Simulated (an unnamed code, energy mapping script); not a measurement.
# EuI: energy mapping under PBE+U (6 eV), part 2 of 3

Aim: the exchange couplings of EuI from the energies of a few collinear orders, and the ordering temperature that they give.

PBE with U = 6 eV on Eu f, ortho-atomic projectors; plane waves, U on orthogonalised atomic orbitals unless named otherwise, collinear spin, no spin–orbit coupling.

So far: Starting point; A first run with parallel moments; Seed run in the crystal's own cell.

## (4) Parallel start in cell A (4 atoms)

Each cell gets its own parallel run on the same mesh, so that most of the mesh error cancels in the differences.

The input, input.yaml:

```yaml
crystal:
  lattice:
    - [4.546200273, 3.3e-07, 0.0]
    - [-2.273100423, 3.937124762, 0.0]
    - [0.0, 0.0, 11.57095853]
  atoms:
    - { symbol: Eu, position: [0.666666667, 0.333333333, 0.851594209], spin: 7.0 }
    - { symbol: Eu, position: [0.333333333, 0.666666667, 0.148405791], spin: 7.0 }
    - { symbol: I, position: [0.666666667, 0.333333333, 0.317247844] }
    - { symbol: I, position: [0.333333333, 0.666666667, 0.682752156] }
magnetization:
  spin_polarized: true
kpoints:
  mp_grid: { grid: [8, 8, 3] }
hamiltonian:
  xc: pbe
  hubbard:
    sites:
      - { species: Eu, l: f, u_eff: 6.0 }
      - { site: 0, l: f, u_eff: 6.0, starting_ns: [{ spin: up, occupation_matrix: eu1_major }, { spin: down, occupation_matrix: eu1_minor }] }
      - { site: 1, l: f, u_eff: 6.0, starting_ns: [{ spin: up, occupation_matrix: eu2_major }, { spin: down, occupation_matrix: eu2_minor }] }
    projectors: ortho-atomic
    occupation_matrices:
      eu1_major:
        matrix:
          - [0.997, 0.0, 0.0, 0.0, 0.0, 0.0, 0.0]
          - [0.0, 0.997, 0.0, 0.0, 0.0, 0.0, 0.0]
          - [0.0, 0.0, 0.997, 0.0, 0.0, 0.0, 0.0]
          - [0.0, 0.0, 0.0, 0.997, 0.0, 0.0, 0.0]
          - [0.0, 0.0, 0.0, 0.0, 0.997, 0.0, 0.0]
          - [0.0, 0.0, 0.0, 0.0, 0.0, 0.997, 0.0]
          - [0.0, 0.0, 0.0, 0.0, 0.0, 0.0, 0.997]
      eu1_minor:
        matrix:
          - [0.001, 0.0, 0.0, 0.0, 0.0, 0.0, 0.0]
          - [0.0, 0.001, 0.0, 0.0, 0.0, 0.0, 0.0]
          - [0.0, 0.0, 0.001, 0.0, 0.0, 0.0, 0.0]
          - [0.0, 0.0, 0.0, 0.001, 0.0, 0.0, 0.0]
          - [0.0, 0.0, 0.0, 0.0, 0.001, 0.0, 0.0]
          - [0.0, 0.0, 0.0, 0.0, 0.0, 0.001, 0.0]
          - [0.0, 0.0, 0.0, 0.0, 0.0, 0.0, 0.001]
      eu2_major:
        matrix:
          - [0.997, 0.0, 0.0, 0.0, 0.0, 0.0, 0.0]
          - [0.0, 0.997, 0.0, 0.0, 0.0, 0.0, 0.0]
          - [0.0, 0.0, 0.997, 0.0, 0.0, 0.0, 0.0]
          - [0.0, 0.0, 0.0, 0.997, 0.0, 0.0, 0.0]
          - [0.0, 0.0, 0.0, 0.0, 0.997, 0.0, 0.0]
          - [0.0, 0.0, 0.0, 0.0, 0.0, 0.997, 0.0]
          - [0.0, 0.0, 0.0, 0.0, 0.0, 0.0, 0.997]
      eu2_minor:
        matrix:
          - [0.001, 0.0, 0.0, 0.0, 0.0, 0.0, 0.0]
          - [0.0, 0.001, 0.0, 0.0, 0.0, 0.0, 0.0]
          - [0.0, 0.0, 0.001, 0.0, 0.0, 0.0, 0.0]
          - [0.0, 0.0, 0.0, 0.001, 0.0, 0.0, 0.0]
          - [0.0, 0.0, 0.0, 0.0, 0.001, 0.0, 0.0]
          - [0.0, 0.0, 0.0, 0.0, 0.0, 0.001, 0.0]
          - [0.0, 0.0, 0.0, 0.0, 0.0, 0.0, 0.001]
scf:
  occupations: { method: fermi_dirac, width: 0.05 }
output:
  eigenvalues: true
  write_density: true
  write_potential: true
  elf: true
  volumetric_format: npy
```

The run is started by

```
$ dft run input.yaml --threads 4 --pin off --max-ram 8192MiB --backend cpu --events-out ev --progress --plain --runs-dir out
```

Numbers of over 12 decimals in the logs are rounded to 6 here.

Output:

```text
[...]
Crystal: 4 atoms, lattice volume = 207.108 Å³
Basis set: ecut = 420 eV, 4077 PW (Γ)
Bands: 50, of which v1, the nominal top of the filled ones, is band 34 counted from 1 (33 counted from 0)
Symmetry: 12 space group operations
[...]
k-points: 25 of 192
[...]
Starting moments: Σ|m| = 14 μB on 2 of 4 sites
[...]
SCF iter   1: F=—  HF=-32559.623410 eV  |F-HF|=—  |Δ(HF+E_count)|=         —  Δρ=2.06e-1 (↑2.06e-1 ↓1.52e-1)  dr2=6.61e0  dr2_m=6.05e1  M=15.362 μB ∫|m|=15.729 μB  β_m=1.00  ethr=3.10e-3  ⟨swp⟩=7.6  Hψ=10522  notcnv=0
[...]
SCF iter   6: F=—  HF=-32561.231574 eV  |F-HF|=—  |Δ(HF+E_count)|=    1.63e0  Δρ=4.54e-3 (↑4.54e-3 ↓3.64e-3)  dr2=2.76e-2  dr2_m=2.81e-2  M=14.638 μB ∫|m|=14.797 μB  β_m=0.30  ethr=4.83e-5  ⟨swp⟩=3.4  Hψ=4776  notcnv=0  defer=247
[...]
spin-set hold released at iteration 6 (site moments contracting): the magnetisation degrees of freedom join the quasi-Newton model from the next iteration; the mixer history was flushed
SCF iter   7: F=—  HF=-32562.046823 eV  |F-HF|=—  |Δ(HF+E_count)|=   8.15e-1  Δρ=3.58e-3 (↑3.58e-3 ↓3.45e-3)  dr2=2.21e-2  dr2_m=2.15e-2  M=14.612 μB ∫|m|=14.769 μB  β_m=0.64  ethr=4.06e-5  ⟨swp⟩=2.7  Hψ=3595  notcnv=0  defer=244
[...]
SCF iter  17: F=-32562.787232 eV  HF=-32562.787232 eV  |F-HF|=1.58e-8  |Δ(HF+E_count)|=   1.78e-7  Δρ=2.27e-6 (↑1.86e-6 ↓2.27e-6)  dr2=6.57e-8  dr2_m=3.09e-9  M=14.282 μB ∫|m|=14.448 μB  ethr=1.47e-10  ⟨swp⟩=21.5  Hψ=17566  notcnv=0
SCF 1 converged in 17 iterations: F = -32562.787232 eV  dr2 = 6.57e-8
[...]
SCF converged after 17 iterations
Magnetization: 14.2825 μB (41.1412 up, 26.8588 down)
Absolute magnetization: 14.4488 μB (∫|ρ↑−ρ↓|, with the PAW one-centre terms)
[...]
Per-site moments (μB) at R_I (Å): [(6.970082, 1.349708), (6.970082, 1.349708), (-0.032112, 1.349708), (-0.032112, 1.349708)]
Free energy (F): -32562.787232 eV
[...]
Internal energy: -32562.771848 eV  (E = F + TS)
E sigma→0 (E₀):  -32562.779540 eV
Entropy (-TS):   -0.015384 eV (-3.846 meV/atom)
Fermi energy:    6.106390 eV
[...]
--- Specified on-site occupations, and those of the state reported ---
  electrons in the specified blocks: 13.9720 specified, 13.9669 found
  site 0 (l=f) ↓: largest change of an orbital's occupation 0.0010; electrons 0.0070 specified, 0.0043 found; spectral distance 0.0015
[...]
site 1 (l=f) ↑: largest change of an orbital's occupation 0.0004; electrons 6.9790 specified, 6.9791 found; spectral distance 0.0008
[...]
--- Band table (eV; the first three rows and the last of 50) ---
  k-point 0 ↑: bands = [... 30 lower, 3.1271, 3.1566, 3.1577, 3.1577, 3.1589, 3.1732, 3.4244, 3.4244, ... 12 higher]
  k-point 1 ↑: bands = [... 30 lower, 3.1273, 3.1566, 3.1576, 3.1576, 3.1589, 3.1643, 3.4148, 3.4148, ... 12 higher]
  k-point 2 ↑: bands = [... 30 lower, 3.1367, 3.1447, 3.1483, 3.1562, 3.1577, 3.1859, 3.3098, 3.3613, ... 12 higher]
  k-point 24 ↓: bands = [... 30 lower, 8.7048, 9.4530, 9.5486, 9.9537, 10.1215, 10.2826, 10.6922, 10.9592, ... 12 higher]
Occupation matrices written to <dir>
```

Run time: 25 s. Hardware: 4 threads of Arm Neoverse V1, shared host; peak memory 0.86 GiB.

Spin moment in the sphere by atom:

| atom | spin moment in the sphere (μB) |
| --- | --- |
| Eu1 | 6.97 |
| Eu2 | 6.97 |
| I3 | -0.03 |
| I4 | -0.03 |

The run ends ferromagnetic.

Spin density in the ac plane at fractional y = 0.333, with atoms of Eu and I within 0.2 Å of it.

Values in e/Å³, 24 rows by 14 columns, each cell a mean:
```
 0  0  0  0  0  0  0  0  0  0  0  0  0  0
 0  0  0  0  0  0  0  0  0  0  0  0  0  0
 0  0  0  0  0  0  0  1  3  6  4  1  0  0
 0  0  0  0  0  0  0  1  7 13  9  2  0  0
 0  0  0  0  0  0  0  0  2  3  2  1  0  0
 0  0  0  0  0  0  0  0  0  0  0  0  0  0
 0  0  0  0  0  0  0  0  0  0  0  0  0  0
 0  0  0  0  0  0  0  0  0  0  0  0  0  0
 0  0  0  0  0  0  0  0  0  0  0  0  0  0
 0  0  0  0  0  0  0  0  0  0  0  0  0  0
 0  0  0  0  0  0  0  0  0  0  0  0  0  0
 0  0  0  0  0  0  0  0  0  0  0  0  0  0
 0  0  0  0  0  0  0  0  0  0  0  0  0  0
 0  0  0  0  0  0  0  0  0  0  0  0  0  0
 0  0  0  0  0  0  0  0  0  0  0  0  0  0
 0  0  0  0  0  0  0  0  0  0  0  0  0  0
 0  0  0  0  0  0  0  0  0  0  0  0  0  0
 0  0  0  0  0  0  0  0  0  0  0  0  0  0
 0  0  0  0  0  0  0  0  0  0  0  0  0  0
 0  0  0  0  0  0  0  0  0  0  0  0  0  0
 0  0  0  0  0  0  0  0  0  0  0  0  0  0
 0  0  0  0  0  0  0  0  0  0  0  0  0  0
 0  0  0  0  0  0  0  0  0  0  0  0  0  0
 0  0  0  0  0  0  0  0  0  0  0  0  0  0
```
Columns run along a (4.5 Å), rows up along c (11.6 Å). Atoms in or near the plane, at fractional coordinates: Eu at (0.67, 0.85), I at (0.67, 0.32).

ELF in the ac plane at fractional y = 0.333, with atoms of Eu and I within 0.2 Å of it. It is the smooth field of the valence electrons, not physical close to the nuclei.

Values, 24 rows by 14 columns, each cell a mean:
```
0.43 0.59 0.66 0.62 0.48 0.26 0.12 0.09 0.12 0.15 0.13 0.10 0.11 0.21
0.15 0.33 0.46 0.38 0.19 0.09 0.18 0.40 0.58 0.64 0.61 0.46 0.23 0.10
0.06 0.10 0.17 0.12 0.06 0.12 0.47 0.73 0.71 0.55 0.65 0.76 0.55 0.20
0.05 0.07 0.11 0.09 0.05 0.15 0.55 0.76 0.53 0.13 0.36 0.77 0.63 0.25
0.09 0.23 0.33 0.27 0.13 0.09 0.36 0.67 0.75 0.69 0.73 0.72 0.45 0.14
0.38 0.59 0.65 0.61 0.45 0.20 0.11 0.24 0.44 0.52 0.47 0.30 0.13 0.13
0.67 0.74 0.75 0.74 0.68 0.49 0.20 0.07 0.05 0.07 0.06 0.05 0.14 0.39
0.72 0.75 0.75 0.75 0.72 0.61 0.36 0.13 0.03 0.02 0.02 0.07 0.28 0.55
0.68 0.73 0.75 0.74 0.69 0.56 0.32 0.12 0.03 0.01 0.02 0.07 0.25 0.50
0.52 0.62 0.65 0.63 0.55 0.38 0.18 0.05 0.01 0.01 0.01 0.03 0.13 0.31
0.20 0.31 0.36 0.33 0.23 0.11 0.03 0.01 0.00 0.01 0.00 0.01 0.02 0.07
0.02 0.03 0.05 0.04 0.02 0.01 0.01 0.03 0.06 0.08 0.07 0.04 0.01 0.01
0.03 0.01 0.00 0.01 0.02 0.10 0.25 0.42 0.55 0.59 0.57 0.46 0.30 0.14
0.24 0.05 0.01 0.03 0.18 0.46 0.67 0.75 0.78 0.78 0.78 0.77 0.70 0.54
0.48 0.15 0.02 0.09 0.39 0.69 0.76 0.72 0.66 0.62 0.64 0.70 0.76 0.74
0.60 0.23 0.04 0.14 0.51 0.75 0.70 0.59 0.37 0.30 0.32 0.55 0.68 0.76
0.61 0.24 0.05 0.16 0.52 0.75 0.68 0.54 0.27 0.30 0.24 0.48 0.66 0.75
0.43 0.13 0.04 0.09 0.34 0.67 0.73 0.64 0.52 0.45 0.49 0.61 0.71 0.73
0.14 0.05 0.04 0.05 0.11 0.34 0.63 0.71 0.69 0.67 0.68 0.71 0.67 0.44
0.06 0.09 0.14 0.11 0.07 0.08 0.23 0.42 0.54 0.56 0.55 0.47 0.28 0.11
0.06 0.13 0.18 0.16 0.09 0.05 0.07 0.13 0.19 0.22 0.21 0.15 0.08 0.04
0.07 0.09 0.12 0.10 0.08 0.07 0.11 0.15 0.19 0.19 0.19 0.17 0.12 0.07
0.19 0.15 0.14 0.15 0.18 0.24 0.32 0.34 0.33 0.32 0.32 0.35 0.33 0.27
0.49 0.46 0.44 0.46 0.48 0.46 0.37 0.25 0.17 0.14 0.16 0.23 0.34 0.45
```
Columns run along a (4.5 Å), rows up along c (11.6 Å). Atoms in or near the plane, at fractional coordinates: Eu at (0.67, 0.85), I at (0.67, 0.32).

## (5) Order 2: compensated +−, cell A of 4 atoms

This order reverses 3 of the 3 neighbours at 4.32 Å and 0 of the 6 neighbours at 4.55 Å, counted for an average magnetic atom.

Edit input.yaml of step 4 so:

```diff
@@ -7,3 +7,3 @@
     - { symbol: Eu, position: [0.666666667, 0.333333333, 0.851594209], spin: 7.0 }
-    - { symbol: Eu, position: [0.333333333, 0.666666667, 0.148405791], spin: 7.0 }
+    - { symbol: Eu, position: [0.333333333, 0.666666667, 0.148405791], spin: -7.0 }
     - { symbol: I, position: [0.666666667, 0.333333333, 0.317247844] }
@@ -20,3 +20,3 @@
       - { site: 0, l: f, u_eff: 6.0, starting_ns: [{ spin: up, occupation_matrix: eu1_major }, { spin: down, occupation_matrix: eu1_minor }] }
-      - { site: 1, l: f, u_eff: 6.0, starting_ns: [{ spin: up, occupation_matrix: eu2_major }, { spin: down, occupation_matrix: eu2_minor }] }
+      - { site: 1, l: f, u_eff: 6.0, starting_ns: [{ spin: up, occupation_matrix: eu2_minor }, { spin: down, occupation_matrix: eu2_major }] }
     projectors: ortho-atomic
```

Output:

```text
[...]
Crystal: 4 atoms, lattice volume = 207.108 Å³
Basis set: ecut = 420 eV, 4077 PW (Γ)
Bands: 50, of which v1, the nominal top of the filled ones, is band 34 counted from 1 (33 counted from 0)
Symmetry: 6 space group operations
[...]
k-points: 25 of 192 (time reversal used)
[...]
Starting moments: Σ|m| = 14 μB on 2 of 4 sites
Starting magnetic order: antiferromagnet; an inversion exchanges its spin sublattices: spin-degenerate at every k-point
[...]
SCF iter   1: F=—  HF=-32559.534357 eV  |F-HF|=—  |Δ(HF+E_count)|=         —  Δρ=1.81e-1 (↑1.81e-1 ↓1.81e-1)  dr2=6.39e0  dr2_m=6.06e1  M=-0.000 μB ∫|m|=15.062 μB  β_m=1.00  ethr=3.10e-3  ⟨swp⟩=6.9  Hψ=10564  notcnv=0  defer=53
[...]
SCF iter  16: F=-32562.796371 eV  HF=-32562.796371 eV  |F-HF|=8.77e-10  |Δ(HF+E_count)|=   1.62e-9  Δρ=2.37e-6 (↑2.37e-6 ↓1.89e-6)  dr2=7.68e-8  dr2_m=2.76e-9  M=-0.000 μB ∫|m|=14.490 μB  ethr=1.47e-10  ⟨swp⟩=23.2  Hψ=16302  notcnv=0
SCF 1 converged in 16 iterations: F = -32562.796371 eV  dr2 = 7.68e-8
[...]
SCF converged after 16 iterations
Magnetization: -0.0000 μB (34.0000 up, 34.0000 down)
Absolute magnetization: 14.4907 μB (∫|ρ↑−ρ↓|, with the PAW one-centre terms)
[...]
Per-site moments (μB) at R_I (Å): [(6.973552, 1.349708), (-6.973559, 1.349708), (0.024746, 1.349708), (-0.024745, 1.349708)]
Free energy (F): -32562.796371 eV
[...]
Internal energy: -32562.787366 eV  (E = F + TS)
E sigma→0 (E₀):  -32562.791868 eV
Entropy (-TS):   -0.009005 eV (-2.251 meV/atom)
Fermi energy:    6.083071 eV
[...]
--- Specified on-site occupations, and those of the state reported ---
  electrons in the specified blocks: 13.9720 specified, 13.9675 found
[...]
--- Band table (eV; the first three rows and the last of 50) ---
  k-point 0 ↑: bands = [... 30 lower, 3.1542, 3.4378, 3.4378, 4.5568, 6.8748, 7.7647, 7.7647, 8.0805, ... 12 higher]
  k-point 1 ↑: bands = [... 30 lower, 3.1542, 3.4386, 3.4386, 4.7296, 6.6063, 7.7660, 7.7660, 7.9832, ... 12 higher]
  k-point 2 ↑: bands = [... 30 lower, 3.1526, 3.3289, 3.4179, 4.7284, 6.8917, 7.4472, 7.8222, 7.8869, ... 12 higher]
  k-point 24 ↓: bands = [... 30 lower, 3.1417, 3.1766, 3.1913, 6.0087, 6.3139, 6.6963, 7.6883, 8.3872, ... 12 higher]
Occupation matrices written to <dir>
```

Run time: 30 s. Hardware: 4 threads; peak memory 0.84 GiB.

Spin moment in the sphere by atom:

| atom | spin moment in the sphere (μB) |
| --- | --- |
| Eu1 | 6.97 |
| Eu2 | -6.97 |
| I3 | 0.02 |
| I4 | -0.02 |

The run ends antiferromagnetic, 6.16 meV a magnetic atom below the parallel order of its cell (energies taken at zero occupation width, not the printed F).

Spin density in the ac plane at fractional y = 0.333, with atoms of Eu and I within 0.2 Å of it.

Ten even steps from '_' (0 e/Å³) to '@' (13 e/Å³), each cell a mean:
```
____________________________
____________________________
________________::==--______
________________==@@**..____
________________..::..______
____________________________
____________________________
____________________________
____________________________
____________________________
____________________________
____________________________
____________________________
____________________________
____________________________
____________________________
____________________________
____________________________
____________________________
____________________________
____________________________
____________________________
____________________________
____________________________
```
Columns run along a (4.5 Å), rows up along c (11.6 Å). Atoms in or near the plane, at fractional coordinates: Eu at (0.67, 0.85), I at (0.67, 0.32).

ELF in the ac plane at fractional y = 0.333, with atoms of Eu and I within 0.2 Å of it. It is the smooth field of the valence electrons, not physical close to the nuclei.

Ten even steps from '_' (0.00) to '@' (0.78), each cell a mean:
```
++##%%%%**--..............::
..==**++::..::++##%%##++::..
__..::..__..++@@@@##%%@@##::
____....__..##@@**..==@@%%--
..::==--....==%%@@%%@@@@++..
==##%%##++::..--++****--....
%%@@@@@@%%**::__________..++
@@@@@@@@@@##==..________--##
%%@@@@@@%%##==..________--**
**##%%%%##==::__________..==
::--====::..________________
__________________..________
__________..--++######++--..
--______::++%%@@@@@@@@@@%%**
**..__..==%%@@@@%%%%%%@@@@@@
##::__..**@@@@##==--==##%%@@
##::__..**@@%%**------**%%@@
++..__..==%%@@%%**++**##@@@@
..______..==%%@@%%%%%%@@%%++
__......__..::++**####**--..
__..::....____..::::::..____
__........__....::::::....__
::::....::------------------
****++****++==::......::==++
```
Columns run along a (4.5 Å), rows up along c (11.6 Å). Atoms in or near the plane, at fractional coordinates: Eu at (0.67, 0.85), I at (0.67, 0.32).

## (6) Order 3: parallel, cell B of 8 atoms

The parallel order again, as the reference for this cell.

Edit input.yaml of step 5 so:

```diff
@@ -2,10 +2,14 @@
   lattice:
-    - [4.546200273, 3.3e-07, 0.0]
-    - [-2.273100423, 3.937124762, 0.0]
-    - [0.0, 0.0, 11.57095853]
+    - [-4.546200273, -3.3e-07, 0.0]
+    - [-5.73e-07, 7.874249854, 0.0]
+    - [2.273100423, -3.937124762, -11.57095853]
   atoms:
-    - { symbol: Eu, position: [0.666666667, 0.333333333, 0.851594209], spin: 7.0 }
-    - { symbol: Eu, position: [0.333333333, 0.666666667, 0.148405791], spin: -7.0 }
-    - { symbol: I, position: [0.666666667, 0.333333333, 0.317247844] }
-    - { symbol: I, position: [0.333333333, 0.666666667, 0.682752156] }
+    - { symbol: Eu, position: [0.074202895, 0.740869562, 0.148405791], spin: 7.0 }
+    - { symbol: Eu, position: [0.574202895, 0.240869562, 0.148405791], spin: 7.0 }
+    - { symbol: Eu, position: [0.925797105, 0.259130438, 0.851594209], spin: 7.0 }
+    - { symbol: Eu, position: [0.425797105, 0.759130438, 0.851594209], spin: 7.0 }
+    - { symbol: I, position: [0.341376078, 0.008042745, 0.682752156] }
+    - { symbol: I, position: [0.841376078, 0.508042745, 0.682752156] }
+    - { symbol: I, position: [0.658623922, 0.991957255, 0.317247844] }
+    - { symbol: I, position: [0.158623922, 0.491957255, 0.317247844] }
 magnetization:
@@ -13,3 +17,3 @@
 kpoints:
-  mp_grid: { grid: [8, 8, 3] }
+  mp_grid: { grid: [7, 5, 7] }
 hamiltonian:
@@ -20,3 +24,5 @@
       - { site: 0, l: f, u_eff: 6.0, starting_ns: [{ spin: up, occupation_matrix: eu1_major }, { spin: down, occupation_matrix: eu1_minor }] }
-      - { site: 1, l: f, u_eff: 6.0, starting_ns: [{ spin: up, occupation_matrix: eu2_minor }, { spin: down, occupation_matrix: eu2_major }] }
+      - { site: 1, l: f, u_eff: 6.0, starting_ns: [{ spin: up, occupation_matrix: eu1_major }, { spin: down, occupation_matrix: eu1_minor }] }
+      - { site: 2, l: f, u_eff: 6.0, starting_ns: [{ spin: up, occupation_matrix: eu2_major }, { spin: down, occupation_matrix: eu2_minor }] }
+      - { site: 3, l: f, u_eff: 6.0, starting_ns: [{ spin: up, occupation_matrix: eu2_major }, { spin: down, occupation_matrix: eu2_minor }] }
     projectors: ortho-atomic
@@ -63,5 +69 @@
   eigenvalues: true
-  write_density: true
-  write_potential: true
-  elf: true
-  volumetric_format: npy
```

Output:

```text
[...]
Crystal: 8 atoms, lattice volume = 414.216 Å³
Basis set: ecut = 420 eV, 8133 PW (Γ)
Bands: 99, of which v1, the nominal top of the filled ones, is band 68 counted from 1 (67 counted from 0)
Symmetry: 8 space group operations
[...]
k-points: 72 of 245
[...]
Starting moments: Σ|m| = 28 μB on 4 of 8 sites
[...]
k-point 0 ↑: bands = [... 64 lower, 3.1481, 3.1502, 3.1560, 3.1573, 3.1576, 3.1577, 3.1583, 3.1717, ... 27 higher]
  k-point 1 ↑: bands = [... 64 lower, 3.1480, 3.1502, 3.1560, 3.1573, 3.1576, 3.1577, 3.1583, 3.1692, ... 27 higher]
  k-point 2 ↑: bands = [... 64 lower, 3.1478, 3.1500, 3.1560, 3.1573, 3.1576, 3.1577, 3.1583, 3.1644, ... 27 higher]
  k-point 71 ↓: bands = [... 64 lower, 9.6074, 9.7213, 10.1603, 10.2593, 10.2740, 10.3462, 10.4265, 10.4724, ... 27 higher]
Occupation matrices written to <dir>
[key lines of the parts left out:]
SCF converged after 22 iterations
Magnetization: 28.7958 μB (82.3979 up, 53.6021 down)
Free energy (F): -65125.579981 eV
Fermi energy:    6.123492 eV
```

Wall time 4 min (4 threads); peak memory 4.5 GiB; 15 min of CPU time.

The run ends ferromagnetic. For each magnetic atom its energy differs from the parallel run of the first cell by -1.46 meV, an error that one common reference would have brought in.

(Continued in part 3 of 3.)

[Logs and program files are shortened in this print: banners, set-up blocks, solver, clock and traceback lines can be left out without a mark of their own.]

[Logs are printed without paths, hosts, clocks, repeated set-up lines and the standing remarks that a program may print on its own settings, such as how far it seeks lower states.]

[Hosts, paths, dates, database ids (printed as entryN), source tags and the programs' standing remarks are cut or masked in the printed files.]

[Where a cell is said to come from a database of computed structures, the database is the Materials Project.]
